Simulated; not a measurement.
# Zn(0001) with 2 layers of random Zn-W, 2x2: scattering by chemical disorder

How strongly does chemical disorder scatter in Zn(0001) with 2 layers of random Zn-W, 2x2?

Method: plane-wave DFT, PBE, PAW files; ballistic transport by layer matching (Landauer), zero bias; PAW set soft_1.

## 1. Set-up

The cell holds 48 atoms: 46 Zn and 2 W. Cell: a = 5.330 Å, b = 5.330 Å, c = 29.680 Å, α = 90.0°, β = 90.0°, γ = 120.0°. It derives from Zn. Regions: lead, 40 atoms (40 Zn); scattering region, 8 atoms (6 Zn and 2 W). The structure is stacked along c, and the current runs across the ab planes.

## 2. With 2 alloy layers

In 2 layers a share of 0.25 of the sites is given to W at random. The layers about the cell's end stay perfect and serve as the lead. Energies from -0.05 to 0.05 eV in steps of 0.05 eV are too few for the program's thermal sum, so it prints no conductance; for a metal the transmission near the Fermi level serves, at a fraction of the cost.

Input file input.yaml:

```yaml
crystal:
  lattice:
    - [5.3296, 0.0, 0.0]
    - [-2.6648, 4.615568992, 0.0]
    - [0.0, 0.0, 29.6802]
  atoms:
    - { symbol: Zn, position: [0.1666666667, 0.3333333333, 0.0416666667] }
    - { symbol: Zn, position: [0.1666666667, 0.8333333333, 0.0416666667] }
    - { symbol: Zn, position: [0.6666666667, 0.3333333333, 0.0416666667] }
    - { symbol: Zn, position: [0.6666666667, 0.8333333333, 0.0416666667] }
    - { symbol: Zn, position: [0.3333333333, 0.1666666667, 0.125] }
    - { symbol: Zn, position: [0.3333333333, 0.6666666667, 0.125] }
    - { symbol: Zn, position: [0.8333333333, 0.1666666667, 0.125] }
    - { symbol: Zn, position: [0.8333333333, 0.6666666667, 0.125] }
    - { symbol: Zn, position: [0.1666666667, 0.3333333333, 0.2083333333] }
    - { symbol: Zn, position: [0.1666666667, 0.8333333333, 0.2083333333] }
    - { symbol: Zn, position: [0.6666666667, 0.3333333333, 0.2083333333] }
    - { symbol: Zn, position: [0.6666666667, 0.8333333333, 0.2083333333] }
    - { symbol: Zn, position: [0.3333333333, 0.1666666667, 0.2916666667] }
    - { symbol: Zn, position: [0.3333333333, 0.6666666667, 0.2916666667] }
    - { symbol: Zn, position: [0.8333333333, 0.1666666667, 0.2916666667] }
    - { symbol: Zn, position: [0.8333333333, 0.6666666667, 0.2916666667] }
    - { symbol: Zn, position: [0.1666666667, 0.3333333333, 0.375] }
    - { symbol: Zn, position: [0.1666666667, 0.8333333333, 0.375] }
    - { symbol: Zn, position: [0.6666666667, 0.3333333333, 0.375] }
    - { symbol: Zn, position: [0.6666666667, 0.8333333333, 0.375] }
    - { symbol: Zn, position: [0.3333333333, 0.1666666667, 0.4583333333] }
    - { symbol: Zn, position: [0.3333333333, 0.6666666667, 0.4583333333] }
    - { symbol: Zn, position: [0.8333333333, 0.1666666667, 0.4583333333] }
    - { symbol: Zn, position: [0.8333333333, 0.6666666667, 0.4583333333] }
    - { symbol: Zn, position: [0.1666666667, 0.3333333333, 0.5416666667] }
    - { symbol: Zn, position: [0.1666666667, 0.8333333333, 0.5416666667] }
    - { symbol: W, position: [0.6666666667, 0.3333333333, 0.5416666667] }
    - { symbol: W, position: [0.6666666667, 0.8333333333, 0.5416666667] }
    - { symbol: Zn, position: [0.3333333333, 0.1666666667, 0.625] }
    - { symbol: Zn, position: [0.3333333333, 0.6666666667, 0.625] }
    - { symbol: Zn, position: [0.8333333333, 0.1666666667, 0.625] }
    - { symbol: Zn, position: [0.8333333333, 0.6666666667, 0.625] }
    - { symbol: Zn, position: [0.1666666667, 0.3333333333, 0.7083333333] }
    - { symbol: Zn, position: [0.1666666667, 0.8333333333, 0.7083333333] }
    - { symbol: Zn, position: [0.6666666667, 0.3333333333, 0.7083333333] }
    - { symbol: Zn, position: [0.6666666667, 0.8333333333, 0.7083333333] }
    - { symbol: Zn, position: [0.3333333333, 0.1666666667, 0.7916666667] }
    - { symbol: Zn, position: [0.3333333333, 0.6666666667, 0.7916666667] }
    - { symbol: Zn, position: [0.8333333333, 0.1666666667, 0.7916666667] }
    - { symbol: Zn, position: [0.8333333333, 0.6666666667, 0.7916666667] }
    - { symbol: Zn, position: [0.1666666667, 0.3333333333, 0.875] }
    - { symbol: Zn, position: [0.1666666667, 0.8333333333, 0.875] }
    - { symbol: Zn, position: [0.6666666667, 0.3333333333, 0.875] }
    - { symbol: Zn, position: [0.6666666667, 0.8333333333, 0.875] }
    - { symbol: Zn, position: [0.3333333333, 0.1666666667, 0.9583333333] }
    - { symbol: Zn, position: [0.3333333333, 0.6666666667, 0.9583333333] }
    - { symbol: Zn, position: [0.8333333333, 0.1666666667, 0.9583333333] }
    - { symbol: Zn, position: [0.8333333333, 0.6666666667, 0.9583333333] }
kpoints:
  mp_grid: { grid: [5, 5, 1] }
hamiltonian:
  xc: pbe
  pseudopotentials: { kind: paw, paw: { folder: soft_1 } }
scf:
  occupations: { method: fermi_dirac, width: 0.1 }
output:
  transmission:
    leads: [[0, 8]]
    kmesh: [10, 10]
    e_range: [-0.05, 0.05]
    de: 0.05
  write_potential: true
  write_density: true
  volumetric_format: npy
```

On the command line:

```console
> dft run input.yaml --threads 4 --pin off --max-ram 15360MiB --backend cpu --events-out ev --progress --plain --runs-dir out
```

Numbers of over 12 decimals in the logs are rounded to 6 here.

Log:

```text
Engine: dft, aarch64-unknown-linux-gnu
Pseudopotentials: kind: paw
Pseudopotential: Zn, paw, valence charge 12, recommended cutoff 420 eV (normal), soft_1/Zn.paw
Pseudopotential: W, paw, valence charge 14, recommended cutoff 420 eV (normal), soft_1/W.paw
Functional definition: PBE
  parameter kappa = 0.804
  parameter beta = 0.066725
  exchange = pbe_x(kappa = kappa, mu = beta*pi^2/3)
  correlation = pbe_c(beta = beta)
Crystal: 48 atoms, lattice volume = 730.107 Å³
Basis set: ecut = 420 eV, 14229 PW (Γ)
Bands: 348, of which v1, the nominal top of the filled ones, is band 290 counted from 1 (289 counted from 0)
Symmetry: 8 space group operations
Space group: Pmm2 (ITA 25), of the structure as read, at distance tolerance 9.0e-5 Å
k-points: 9 of 25 (time reversal used)
Non-local potential: Zn, projectors of the file, l = 0: 2, l = 1: 2, l = 2: 3, l = 3: 1
Non-local potential: W, projectors of the file, l = 0: 3, l = 1: 2, l = 2: 2, l = 3: 1
PAW form: soft (Blöchl's): semilocal exchange-correlation on the pseudo side does not see the compensation charge
PAW one-centre angular grid: Zn, 590 points (default); XC on 64 Gauss nodes
PAW one-centre angular grid: W, 590 points (default); XC on 64 Gauss nodes
Initial density: superposition of atomic densities (chi_scale 0.1, normalization cell, long waves of neutral atoms (reshape's long-wave potential 7.18 eV rms, cloud 2.84 Å wide))
Initial wavefunctions: pseudopotential atomic-orbital guess
Functional: x = pbe(κ = 0.804, μ = 0.219515), c = pbe(β = 0.066725)
SCF iter   1: F=—  HF=-173451.598710 eV  |F-HF|=—  |Δ(HF+E_count)|=         —  Δρ=5.45e-2  dr2=3.35e1  ethr=3.10e-3  ⟨swp⟩=6.0  Hψ=13678  notcnv=0  defer=84
preconditioner: auto → Kerker (q_TF=auto, 2.626 Å⁻¹)  [metal: Δε(μ)=0.021 eV  Ē_g=9.794 eV  σ=0.100 eV  W_gap=0.05  n_scr=216 (ndim 8)  ℏωp=32.6 eV  f_vac=0.000  D(μ)=10.99/eV (n_scr^D=68)]
SCF iter   2: F=—  HF=-173446.860020 eV  |F-HF|=—  |Δ(HF+E_count)|=    4.74e0  Δρ=2.57e-2  dr2=1.08e1  ethr=3.10e-3  ⟨swp⟩=2.0  Hψ=6245  notcnv=0  defer=224
SCF iter   3: F=—  HF=-173445.704591 eV  |F-HF|=—  |Δ(HF+E_count)|=    1.16e0  Δρ=1.32e-2  dr2=5.04e0  ethr=1.87e-3  ⟨swp⟩=2.1  Hψ=5553  notcnv=0  defer=224
SCF iter   4: F=—  HF=-173445.370299 eV  |F-HF|=—  |Δ(HF+E_count)|=   3.34e-1  Δρ=5.13e-3  dr2=3.32e0  ethr=8.68e-4  ⟨swp⟩=2.1  Hψ=3840  notcnv=0  defer=228
SCF iter   5: F=—  HF=-173445.369206 eV  |F-HF|=—  |Δ(HF+E_count)|=   1.09e-3  Δρ=2.87e-3  dr2=2.89e-1  ethr=5.73e-4  ⟨swp⟩=1.9  Hψ=2944  notcnv=0  defer=228
SCF iter   6: F=—  HF=-173445.349928 eV  |F-HF|=—  |Δ(HF+E_count)|=   1.93e-2  Δρ=1.36e-3  dr2=9.45e-2  ethr=4.98e-5  ⟨swp⟩=2.0  Hψ=4324  notcnv=0  defer=228
SCF iter   7: F=—  HF=-173445.346391 eV  |F-HF|=—  |Δ(HF+E_count)|=   3.54e-3  Δρ=9.27e-4  dr2=4.73e-2  ethr=1.63e-5  ⟨swp⟩=2.0  Hψ=4988  notcnv=0  defer=228
SCF iter   8: F=—  HF=-173445.344763 eV  |F-HF|=—  |Δ(HF+E_count)|=   1.63e-3  Δρ=3.73e-4  dr2=6.48e-3  ethr=8.16e-6  ⟨swp⟩=2.0  Hψ=3568  notcnv=0  defer=228
SCF iter   9: F=—  HF=-173445.344577 eV  |F-HF|=—  |Δ(HF+E_count)|=   1.86e-4  Δρ=1.27e-4  dr2=9.06e-4  ethr=1.12e-6  ⟨swp⟩=2.0  Hψ=3095  notcnv=0  defer=228
SCF iter  10: F=—  HF=-173445.344567 eV  |F-HF|=—  |Δ(HF+E_count)|=   1.01e-5  Δρ=8.76e-5  dr2=1.45e-4  ethr=1.56e-7  ⟨swp⟩=2.0  Hψ=4314  notcnv=0  defer=228
SCF iter  11: F=—  HF=-173445.344555 eV  |F-HF|=—  |Δ(HF+E_count)|=   1.15e-5  Δρ=4.44e-5  dr2=6.05e-5  ethr=2.50e-8  ⟨swp⟩=2.0  Hψ=5148  notcnv=0  defer=228
SCF iter  12: F=—  HF=-173445.344706 eV  |F-HF|=—  |Δ(HF+E_count)|=   1.50e-4  Δρ=1.74e-5  dr2=1.09e-5  ethr=1.04e-8  ⟨swp⟩=2.1  Hψ=5261  notcnv=0  defer=228
SCF iter  13: F=—  HF=-173445.344705 eV  |F-HF|=—  |Δ(HF+E_count)|=   9.85e-7  Δρ=5.30e-6  dr2=2.17e-6  ethr=1.88e-9  ⟨swp⟩=2.3  Hψ=4739  notcnv=0  defer=228
SCF iter  14: F=—  HF=-173445.344705 eV  |F-HF|=—  |Δ(HF+E_count)|=   8.35e-8  Δρ=5.94e-6  dr2=5.49e-7  ethr=3.74e-10  ⟨swp⟩=2.1  Hψ=5277  notcnv=0  defer=228
SCF iter  15: F=-173445.344705 eV  HF=-173445.344705 eV  |F-HF|=5.98e-8  |Δ(HF+E_count)|=   6.89e-8  Δρ=1.19e-6  dr2=6.47e-8  ethr=1.72e-11  ⟨swp⟩=10.8  Hψ=15179  notcnv=0
SCF 1 converged in 15 iterations: F = -173445.344705 eV  dr2 = 6.47e-8
  greatest PAW one-centre occupation: 0.999 electrons in one spin orbital (limit 2), on the W atom at site 27 (counted from 0), in its partial waves of l = 0
transmission: 138 of 1364 steps passed
transmission: 278 of 1364 steps passed
[...]
transmission: 1364 of 1364 steps passed
SCF converged after 15 iterations
Free energy (F): -173445.344705 eV
Harris-Foulkes:  -173445.344705 eV  (|F-HF|=5.98e-8)
Internal energy: -173444.944577 eV  (E = F + TS)
E sigma→0 (E₀):  -173445.144641 eV
Entropy (-TS):   -0.400128 eV (-8.336 meV/atom)
Fermi energy:    11.419916 eV
--- Per-component energies (eV) ---
  E_band       = 2029.546134
  E_kinetic    = 7615.526657
  E_local      = -82205.468413  (includes V_loc(G=0)·N_el)
  E_nonlocal   = 37528.387708
  E_hartree    = 30706.726256
  E_xc         = -4151.294793
  E_vxc        = -2821.415948  (∫ρ·V_xc dr)
  E_paw        = -104361.816618  (= ΣΔE_a)
  E_vpaw       = -19500.926978  (= ΣTr[D̂ρ^β])
  E_aug_tail   = -0.012237  (compensation charges beyond the density's cutoff)
  E_ewald      = -58576.993138
  E_smearing   = -0.400128  (= −TS)
  E_closure    = 0.000000  (closes the sum)
  Σ components = -173445.344705   (vs F -173445.344705, Δ=0.00e0)
--- Band table (eV; the first three rows and the last of 9) ---
  k-point 0: bands = [... 286 lower, 10.0140, 10.0789, 10.1015, 10.1794, 10.6123, 10.8050, 10.8636, 11.1859, ... 54 higher]
  k-point 1: bands = [... 286 lower, 10.7049, 10.7811, 10.8039, 10.9241, 11.1166, 11.1617, 11.5418, 11.5701, ... 54 higher]
  k-point 2: bands = [... 286 lower, 10.9794, 11.3294, 11.3493, 11.4968, 11.8261, 11.8520, 12.1797, 12.2141, ... 54 higher]
  k-point 8: bands = [... 286 lower, 11.2689, 11.3542, 11.6762, 11.9706, 12.1975, 12.2441, 12.4265, 12.4886, ... 54 higher]
--- Transmission ---
  basis      : 211 plane waves across, 44 finite elements along
  points     : 31, standing for a mesh of 10 x 10
  energies   : 3 from -0.050000 to 0.050000 eV about the Fermi level, 0.050000 eV apart; the leads are filled to 0.000000 eV, and channels, transmission and decay are at 0.000000 eV
  crystal 0  : Zn8, at the sites [0, 8], period 4.9467 Å, over 27.21 Å; its Hamiltonian steps by up to 33.0 meV: too much for a lead, lay more layers or, if its atoms are ordered, name the step of that order
    offset         : up to 0.0000 Å between an atom of the period and one for which it stands
    channels       : 3.010000e0 a spin
    conductance    : none, the energies end too early or step too widely for 300 K: set another output.transmission.e_range or a lower de, or, where they end at an eighth of basis.ecutwfc, a higher one
  junction   : crystal 0 to crystal 0, 1.78 to 26.51 Å
    transmission   : 1.079962e0 a spin
    conductance    : none, the energies end too early or step too widely for 300 K: set another output.transmission.e_range or a lower de, or, where they end at an eighth of basis.ecutwfc, a higher one
```

It took 6.5 min on 4 threads of Arm Neoverse V1, shared host; peak memory 5.2 GiB; 25 min of CPU time.

The column dr2 measures how far the density is from self-consistency, as an energy; F and HF (Harris–Foulkes) agree once it is small.

This step gave:

| Property | Result |
| --- | --- |
| free energy | -173445.3447 eV |
| energy at zero smearing | -173445.1446 eV |
| Fermi energy | 11.42 eV |
| cell area | 24.60 Å² |
| transmission per spin nearest the Fermi level | 1.080 |
| open channels per spin nearest the Fermi level | 3.01 |
| step of the lead's potential | 33 meV |

Per spin. Table of transmission, zone mean by energy, zero at the Fermi level:

| energy (eV) | transmission, zone mean |
| --- | --- |
| -0.0500 | 1.07 |
| 0.0000 | 1.08 |
| 0.0500 | 1.06 |

Per spin. Table of open channels, zone mean, lead by energy, zero at the Fermi level:

| energy (eV) | open channels, zone mean, lead |
| --- | --- |
| -0.0500 | 2.77 |
| 0.0000 | 3.01 |
| 0.0500 | 2.63 |

Transmission over k1 and k2. At 0.0000 eV from the Fermi level.

Ten even steps from '0' (0.01) to '9' (2.71):
```
4403044747
6412214655
4302020344
5813003185
5591000195
5581300318
4443020203
6556412214
4747440304
7644676446
```
Columns: k1 (b1) from -0.5 to 0.4; rows upwards: k2 (b2) from -0.5 to 0.4.

Open channels over k1 and k2. At 0.0000 eV from the Fermi level.

Values, 10 rows by 10 columns:
```
4.00 4.00 4.00 1.00 4.00 4.00 4.00 3.00 5.00 3.00
4.00 4.00 3.00 2.00 2.00 3.00 4.00 4.00 5.00 5.00
4.00 1.00 2.00 2.00 1.00 2.00 2.00 1.00 4.00 3.00
4.00 4.00 2.00 1.00 1.00 1.00 1.00 2.00 4.00 4.00
4.00 4.00 3.00 2.00 1.00 1.00 1.00 2.00 3.00 4.00
4.00 4.00 4.00 2.00 1.00 1.00 1.00 1.00 2.00 4.00
4.00 3.00 4.00 1.00 2.00 2.00 1.00 2.00 2.00 1.00
4.00 5.00 5.00 4.00 4.00 3.00 2.00 2.00 3.00 4.00
4.00 3.00 5.00 3.00 4.00 4.00 4.00 1.00 4.00 4.00
4.00 4.00 4.00 4.00 4.00 4.00 4.00 4.00 4.00 4.00
```
Columns: k1 (b1) from -0.5 to 0.4; rows upwards: k2 (b2) from -0.5 to 0.4.

Over the solved energies the transmission per spin lies between 1.06 and 1.08, out of 2.80 channels of the lead on average (up to 3.01). The log calls the step of a lead's potential too much.

(Part 1 of 2 ends here.)

[Logs are printed without paths, hosts, clocks, repeated set-up lines and the standing remarks that a program may print on its own settings, such as how far it seeks lower states.]

[Hosts, paths, dates, database ids (printed as entryN), source tags and the programs' standing remarks are cut or masked in the printed files.]
